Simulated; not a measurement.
## GaS/GaS (GaSe type bilayer): the gap up the ladder of methods

Wanted: a ladder of band gaps for GaS/GaS (GaSe type bilayer), from density functionals to G0W0.

Program: an electronic-structure code. Level of theory: density functionals, hybrids and G0W0, plane waves, PAW. Results are calculated unless marked as measured.

## Step 1: The structure

The cell holds 8 atoms: 4 Ga and 4 S. Cell: a = 3.593 Å, b = 3.593 Å, c = 47.900 Å, α = 90.0°, β = 90.0°, γ = 120.0°. Regions: layer 1 (GaS), 4 atoms (2 Ga and 2 S); layer 2 (GaS), 4 atoms (2 Ga and 2 S). Vacuum lies along c.

The structure was relaxed with PBE-D3(BJ). The runs that relaxed it are not among those shown. The Coulomb interaction is cut off across the vacuum.

The logs state that the PAW files were generated under PBE.

## Step 2: PBE on the 6×6×1 mesh

Levels along a band path and on the mesh show where this functional puts the band edges.

This step: DFT, PBE, plane waves, PAW; PAW set soft_1.

File input.yaml:

```yaml
crystal:
  lattice:
    - [3.5934401133, 0.0, 0.0]
    - [-1.7967200567, 3.1120104251, 0.0]
    - [0.0, 0.0, 47.9]
  atoms:
    - { symbol: Ga, position: [0.3333333333, 0.6666666667, 0.4452408482] }
    - { symbol: Ga, position: [0.3333333333, 0.6666666667, 0.3941073508] }
    - { symbol: S, position: [0.6666666667, 0.3333333333, 0.4679390523] }
    - { symbol: S, position: [0.6666666667, 0.3333333333, 0.3713227471] }
    - { symbol: Ga, position: [0.0, 0.0, 0.6058921626] }
    - { symbol: Ga, position: [0.0, 0.0, 0.5547562078] }
    - { symbol: S, position: [0.3333333333, 0.6666666667, 0.6286772529] }
    - { symbol: S, position: [0.3333333333, 0.6666666667, 0.5320696452] }
  periodic: [true, true, false]
kpoints:
  mp_grid: { grid: [6, 6, 1] }
  band_path:
    path:
      - [0, 0, 0]
      - [0.5, 0, 0]
      - [0.3333333333333, 0.3333333333333, 0]
      - [0, 0, 0]
    npoints: 10
hamiltonian:
  xc: pbe
  pseudopotentials: { kind: paw, paw: { folder: soft_1 } }
scf:
  occupations: { method: fermi_dirac, width: 0.02 }
  n_extra_bands: 6
output:
  eigenvalues: true
  write_density: true
  write_potential: true
  elf: true
  volumetric_format: npy
```

Launch:

```bash
dft run input.yaml --threads 4 --pin off --max-ram 17510MiB --backend cpu --events-out ev --progress --plain --runs-dir out
```

Numbers of over 12 decimals in the logs are rounded to 6 here.

What it wrote:

```text
scf.n_extra_bands = 6 over 38 filled bands (N_el = 76.0): the run solves 44 bands
Engine: dft, aarch64-unknown-linux-gnu
Pseudopotentials: kind: paw
Pseudopotential: Ga, paw, valence charge 13, recommended cutoff 420 eV (normal), soft_1/Ga.paw
Pseudopotential: S, paw, valence charge 6, recommended cutoff 420 eV (normal), soft_1/S.paw
Functional definition: PBE
  parameter kappa = 0.804
  parameter beta = 0.066725
  exchange = pbe_x(kappa = kappa, mu = beta*pi^2/3)
  correlation = pbe_c(beta = beta)
Crystal: 8 atoms, lattice volume = 535.657 Å³
Basis set: ecut = 420 eV, 10277 PW (Γ)
Bands: 44, of which v1, the nominal top of the filled ones, is band 38 counted from 1 (37 counted from 0)
Symmetry: 6 space group operations
Space group: P3m1 (ITA 156), of the structure as read, at distance tolerance 8.1e-5 Å
k-points: 7 of 36 (time reversal used)
Non-local potential: Ga, projectors of the file, l = 0: 2, l = 1: 2, l = 2: 3, l = 3: 1
Non-local potential: S, projectors of the file, l = 0: 2, l = 1: 2, l = 2: 1
PAW form: soft (Blöchl's): semilocal exchange-correlation on the pseudo side does not see the compensation charge
PAW one-centre angular grid: Ga, 590 points (default); XC on 64 Gauss nodes
PAW one-centre angular grid: S, 110 points (default); XC on 64 Gauss nodes
Initial density: superposition of atomic densities (neutral atoms: chi_scale 0, normalization atom)
Initial wavefunctions: pseudopotential atomic-orbital guess
Functional: x = pbe(κ = 0.804, μ = 0.219515), c = pbe(β = 0.066725)
SCF iter   1: F=—  HF=-18746.399426 eV  |F-HF|=—  |Δ(HF+E_count)|=         —  Δρ=2.50e-2  dr2=3.81e0  ethr=3.10e-3  ⟨swp⟩=12.7  Hψ=1860  notcnv=0
preconditioner: auto → Resta (q_TF=auto, 1.970 Å⁻¹)  ε∞=2.1  [insulator: Δε(μ)=2.344 eV  Ē_g=13.324 eV  σ=0.020 eV  W_gap=1.00  n_scr=30 (ndim 8)  ℏωp=14.0 eV  f_vac=0.666  D(μ)=0.00/eV (n_scr^D=0)  ε∞_Penn≈2.1  vacuum switching on, ρ_ref=1.3e-2 e/Å³]
SCF iter   2: F=—  HF=-18745.588469 eV  |F-HF|=—  |Δ(HF+E_count)|=   8.11e-1  Δρ=1.31e-2  dr2=7.33e-1  ethr=3.10e-3  ⟨swp⟩=4.7  Hψ=797  notcnv=0  defer=14
SCF iter   3: F=—  HF=-18745.535925 eV  |F-HF|=—  |Δ(HF+E_count)|=   5.25e-2  Δρ=5.72e-3  dr2=1.58e-1  ethr=9.64e-4  ⟨swp⟩=4.6  Hψ=711  notcnv=0  defer=14
SCF iter   4: F=—  HF=-18745.527851 eV  |F-HF|=—  |Δ(HF+E_count)|=   8.07e-3  Δρ=1.59e-3  dr2=8.85e-3  ethr=2.09e-4  ⟨swp⟩=3.6  Hψ=710  notcnv=0  defer=14
SCF iter   5: F=—  HF=-18745.528765 eV  |F-HF|=—  |Δ(HF+E_count)|=   9.13e-4  Δρ=4.60e-4  dr2=2.55e-3  ethr=1.16e-5  ⟨swp⟩=3.0  Hψ=795  notcnv=0  defer=14
SCF iter   6: F=—  HF=-18745.528164 eV  |F-HF|=—  |Δ(HF+E_count)|=   6.00e-4  Δρ=1.97e-4  dr2=5.13e-4  ethr=3.36e-6  ⟨swp⟩=2.6  Hψ=631  notcnv=0  defer=14
SCF iter   7: F=—  HF=-18745.528209 eV  |F-HF|=—  |Δ(HF+E_count)|=   4.47e-5  Δρ=1.01e-4  dr2=1.24e-4  ethr=6.75e-7  ⟨swp⟩=3.6  Hψ=625  notcnv=0  defer=14
SCF iter   8: F=—  HF=-18745.528251 eV  |F-HF|=—  |Δ(HF+E_count)|=   4.19e-5  Δρ=4.18e-5  dr2=1.95e-5  ethr=1.63e-7  ⟨swp⟩=2.7  Hψ=502  notcnv=0  defer=14
SCF iter   9: F=—  HF=-18745.528364 eV  |F-HF|=—  |Δ(HF+E_count)|=   1.13e-4  Δρ=2.17e-5  dr2=2.67e-5  ethr=2.57e-8  ⟨swp⟩=2.4  Hψ=579  notcnv=0  defer=14
SCF iter  10: F=—  HF=-18745.528361 eV  |F-HF|=—  |Δ(HF+E_count)|=   2.41e-6  Δρ=4.36e-6  dr2=2.00e-7  ethr=2.57e-8  ⟨swp⟩=2.0  Hψ=351  notcnv=0  defer=14
SCF iter  11: F=-18745.528361 eV  HF=-18745.528361 eV  |F-HF|=3.20e-8  |Δ(HF+E_count)|=   1.93e-8  Δρ=1.64e-6  dr2=3.82e-8  ethr=1.32e-10  ⟨swp⟩=16.3  Hψ=1388  notcnv=0
SCF 1 converged in 11 iterations: F = -18745.528361 eV  dr2 = 3.82e-8
[...]
NSCF: frozen V_eff on 31 k-points
WARN: The output density's exchange-correlation potential varies sharply where the density is thin. Do not read a vacuum level from v_tot or v_xc, or from such a field of the output density. On a cell that repeats whose density bears no net charge and no dipole along the vacuum's axis use v_es (v_loc + v_h of the components); under efield.dipole_correction with no amplitude use v_es + v_field, which holds any externa [...]
SCF converged after 11 iterations
Free energy (F): -18745.528361 eV
Harris-Foulkes:  -18745.528361 eV  (|F-HF|=3.20e-8)
Internal energy: -18745.528361 eV  (E = F + TS)
E sigma→0 (E₀):  -18745.528361 eV
Fermi energy:    -4.910313 eV
--- Per-component energies (eV) ---
  E_band       = -1219.091847
  E_kinetic    = 867.845450
  E_local      = -340301.957474  (includes V_loc(G=0)·N_el)
  E_nonlocal   = -233.489368
  E_hartree    = 170334.157550
  E_xc         = -607.605285
  E_vxc        = -552.844219  (∫ρ·V_xc dr)
  E_paw        = -10400.399727  (= ΣΔE_a)
  E_vpaw       = -1666.961098  (= ΣTr[D̂ρ^β])
  E_aug_tail   = -0.000846  (compensation charges beyond the density's cutoff)
  E_ewald      = 161595.921338
  E_smearing   = -0.000000  (= −TS)
  E_closure    = 0.000000  (closes the sum)
  Σ components = -18745.528361   (vs F -18745.528361, Δ=0.00e0)
--- Band table (eV; the first three rows and the last of 7) ---
  k-point 0: bands = [... 34 lower, -6.9854, -6.9854, -6.6818, -5.9588, -3.7870, -3.4098, -2.6596, -2.5853, ... 2 higher]
  k-point 1: bands = [... 34 lower, -7.3772, -7.3245, -6.4452, -5.9875, -2.7804, -2.6629, -2.3795, -2.3100, ... 2 higher]
  k-point 2: bands = [... 34 lower, -7.9634, -7.8926, -6.7739, -6.6393, -3.6159, -3.3995, -3.1041, -2.9720, ... 2 higher]
  k-point 6: bands = [... 34 lower, -7.9209, -7.8506, -7.6236, -7.5291, -3.5627, -3.5065, -2.3891, -2.3828, ... 2 higher]
```

It took 29 s on 4 threads of Arm Neoverse N1, shared host; peak memory 1.1 GiB; 1.9 min of CPU time.

Numbers from this step:

```
filled bands                    : 38
gap                             : 2.074 eV
valence top at                  : k = (0.100, 0.000, 0.000)
conduction bottom at            : M
least direct gap                : 2.172 eV
cell height                     : 47.9 Å
thickness between outer atoms   : 12.33 Å
ionisation potential (top face) : 5.938 eV
electron affinity (top face)    : 3.864 eV
```

Over mesh and path the gap is 2.074 eV, from k = (0.100, 0.000, 0.000) to k = (0.500, 0.000, 0.000). The least direct gap found is 2.172 eV, at k = Γ. On the 6×6×1 mesh alone the same run gives 2.102 eV, so that mesh misses an edge of PBE: 2.102 − 2.074 = +0.028 eV. The program's warnings for this run: xc potential rough in thin density.

## Step 3: PBE+SOC on the 6×6×1 mesh

This run has two-component orbitals with spin-orbit coupling.

This step: DFT, PBE with spin-orbit coupling, plane waves, PAW; PAW set soft_1.

input.yaml, the sections that differ from step 2:

```yaml
kpoints:
  mp_grid: { grid: [6, 6, 1] }
  band_path:
    path:
      - [0.0, 0.0, 0.0]
      - [0.5, 0.0, 0.0]
      - [0.3333333333, 0.3333333333, 0.0]
      - [0.1, 0.0, 0.0]
    npoints: 1
hamiltonian:
  xc: pbe
  pseudopotentials: { kind: paw_fr, paw: { folder: soft_1 } }
scf:
  occupations: { method: fixed }
  n_extra_bands: 12
magnetization:
  noncollinear: true
  spin_orbit: true
# crystal, output: as in step 2
```

What it wrote:

```text
[...]
non-collinear run that drives no moment, with spin-orbit: no starting moment large enough to seed its density (crystal.atoms[].spin), no starting occupations that ask for one, no magnetisation constraint and no magnetic field, so the semilocal B_xc is pinned to zero
Crystal: 8 atoms, lattice volume = 535.657 Å³
Basis set: ecut = 420 eV, 10277 PW (Γ)
Bands: 88, of which v1, the nominal top of the filled ones, is band 76 counted from 1 (75 counted from 0)
Symmetry: 6 space group operations + 6 with time reversal
[...]
k-points: 7 of 36 (time reversal used)
Projection manifold: j_resolved (fully-relativistic pseudo-atomic orbitals)
[...]
site 3: m = (+0.0000, +0.0000, +0.0000) μB, |m| = 0.0000 μB  (R = 0.97 Å)
  site 4: m = (+0.0000, +0.0000, +0.0000) μB, |m| = 0.0000 μB  (R = 0.97 Å)
  site 5: m = (+0.0000, +0.0000, +0.0000) μB, |m| = 0.0000 μB  (R = 0.97 Å)
  site 6: m = (+0.0000, +0.0000, +0.0000) μB, |m| = 0.0000 μB  (R = 0.97 Å)
  site 7: m = (+0.0000, +0.0000, +0.0000) μB, |m| = 0.0000 μB  (R = 0.97 Å)
Free energy (F): -18745.870486 eV
[...]
Internal energy: -18745.870486 eV  (E = F + TS)
E sigma→0 (E₀):  -18745.870486 eV
Fermi energy:    -5.956435 eV
[...]
--- Band table (eV; the first three rows and the last of 7) ---
  k-point 0: bands = [... 72 lower, -6.6763, -6.6763, -5.9564, -5.9564, -3.7865, -3.7865, -3.4094, -3.4094, ... 8 higher]
  k-point 1: bands = [... 72 lower, -6.4441, -6.4437, -5.9869, -5.9861, -2.7804, -2.7794, -2.6630, -2.6624, ... 8 higher]
  k-point 2: bands = [... 72 lower, -6.7743, -6.7719, -6.6398, -6.6373, -3.6159, -3.6156, -3.3999, -3.3989, ... 8 higher]
  k-point 6: bands = [... 72 lower, -7.6336, -7.6136, -7.5355, -7.5225, -3.5724, -3.5517, -3.5155, -3.4961, ... 8 higher]
[key lines of the parts left out:]
SCF converged after 11 iterations
Magnetization: |M| = 0.0000 μB,  M = (+0.0000, +0.0000, +0.0000) μB
```

Wall time 2 min (4 threads); peak memory 3.4 GiB.

Numbers from this step:

* gap: 2.072 eV
* valence top at: k = (0.100, 0.000, 0.000)
* conduction bottom at: M
* least direct gap: 2.170 eV
* cell height: 47.9 Å
* thickness between outer atoms: 12.33 Å
* ionisation potential (top face): 5.936 eV
* electron affinity (top face): 3.864 eV

Over mesh and listed points the gap is 2.072 eV, from k = (0.100, 0.000, 0.000) to k = (0.500, 0.000, 0.000). The least direct gap found is 2.170 eV, at k = Γ. On the 6×6×1 mesh alone the same run gives 2.100 eV, so that mesh misses an edge of PBE+SOC: 2.100 − 2.072 = +0.028 eV. PBE+SOC against PBE: 2.072 − 2.074 = −0.002 eV, with the same mesh, set of files (read in its fully relativistic form for the spin-orbit run) and cutoff, and both edges at the same k points. The spin-orbit run sees mesh and listed points alone, so its gap is an upper bound: the coupling can move an edge off these points, the more so as this crystal has no centre of inversion, and the change over the zone, its sign included where it is small, is not known. The program's warnings for this run: xc potential rough in thin density.

## Step 4: HSE06 on the 6×6×1 mesh

HSE06 mixes in a quarter of exact exchange at short range.

This step: DFT, HSE06, plane waves, PAW; PAW set soft_1.

input.yaml: that of step 3 with these lines changed.

```diff
@@ -25,10 +25,7 @@
 hamiltonian:
-  xc: pbe
-  pseudopotentials: { kind: paw_fr, paw: { folder: soft_1 } }
+  xc: hse06
+  pseudopotentials: { kind: paw, paw: { folder: soft_1 } }
 scf:
   occupations: { method: fixed }
-  n_extra_bands: 12
-magnetization:
-  noncollinear: true
-  spin_orbit: true
+  n_extra_bands: 6
 output:
```

What it wrote:

```text
[...]
davidson cushion auto → on  (no smearing: the cushion is to keep the highest requested band from converging to the state above it; pin scf.eigensolver.cushion to override)
Crystal: 8 atoms, lattice volume = 535.657 Å³
Basis set: ecut = 420 eV, 10277 PW (Γ)
Bands: 44, of which v1, the nominal top of the filled ones, is band 38 counted from 1 (37 counted from 0)
Symmetry: 6 space group operations
[...]
k-points: 7 of 36 (time reversal used)
[...]
k-point 0: bands = [... 34 lower, -7.6783, -7.6783, -7.2935, -6.5240, -3.3632, -2.9872, -2.2414, -2.1653, ... 2 higher]
  k-point 1: bands = [... 34 lower, -8.1026, -8.0454, -7.0637, -6.5768, -2.3081, -2.1964, -2.0166, -1.9224, ... 2 higher]
  k-point 2: bands = [... 34 lower, -8.7434, -8.6664, -7.4073, -7.2650, -3.4112, -3.1786, -2.6717, -2.5416, ... 2 higher]
  k-point 6: bands = [... 34 lower, -8.7381, -8.6780, -8.2941, -8.2136, -3.4365, -3.3868, -1.8888, -1.8888, ... 2 higher]
  the weakly bound empty levels are not read free of the cell's end (exact_exchange)
[key lines of the parts left out:]
Free energy (F): -18749.882857 eV
Fermi energy:    -6.524049 eV
```

It took 7.4 min on 4 threads; peak memory 9.1 GiB; 28 min of CPU time.

Numbers from this step:

```
gap                             : 2.814 eV
valence top at                  : k = (0.100, 0.000, 0.000)
conduction bottom at            : M
least direct gap                : 3.161 eV
ionisation potential (top face) : 6.515 eV
electron affinity (top face)    : 3.701 eV
exact-exchange fraction         : 0.25
```

Over mesh and listed points the gap is 2.814 eV, from k = (0.100, 0.000, 0.000) to k = (0.500, 0.000, 0.000). The least direct gap found is 3.161 eV, at k = Γ. On the 6×6×1 mesh alone the same run gives 2.828 eV, so that mesh misses an edge of HSE06: 2.828 − 2.814 = +0.014 eV. HSE06 against PBE: 2.814 − 2.074 = +0.740 eV, with the same mesh, files and cutoff, and both edges at the same k points. The program's warnings for this run: xc potential rough in thin density.

[end of part 1 of 2]

[Paths, hosts, dates, memory and timing lines, banners, echoed tables and standing remarks are left out of the program output.]

[Logs are printed without paths, hosts, clocks, repeated set-up lines and the standing remarks that a program may print on its own settings, such as how far it seeks lower states.]

[Runs of the session that timed out or met a known fault of the program may be left out.]

[Cells called generated may have been cut or substituted from an entry of the Crystallography Open Database or the Materials Project.]

[Hosts, paths, dates, database ids (printed as entryN), source tags and the programs' standing remarks are cut or masked in the printed files.]
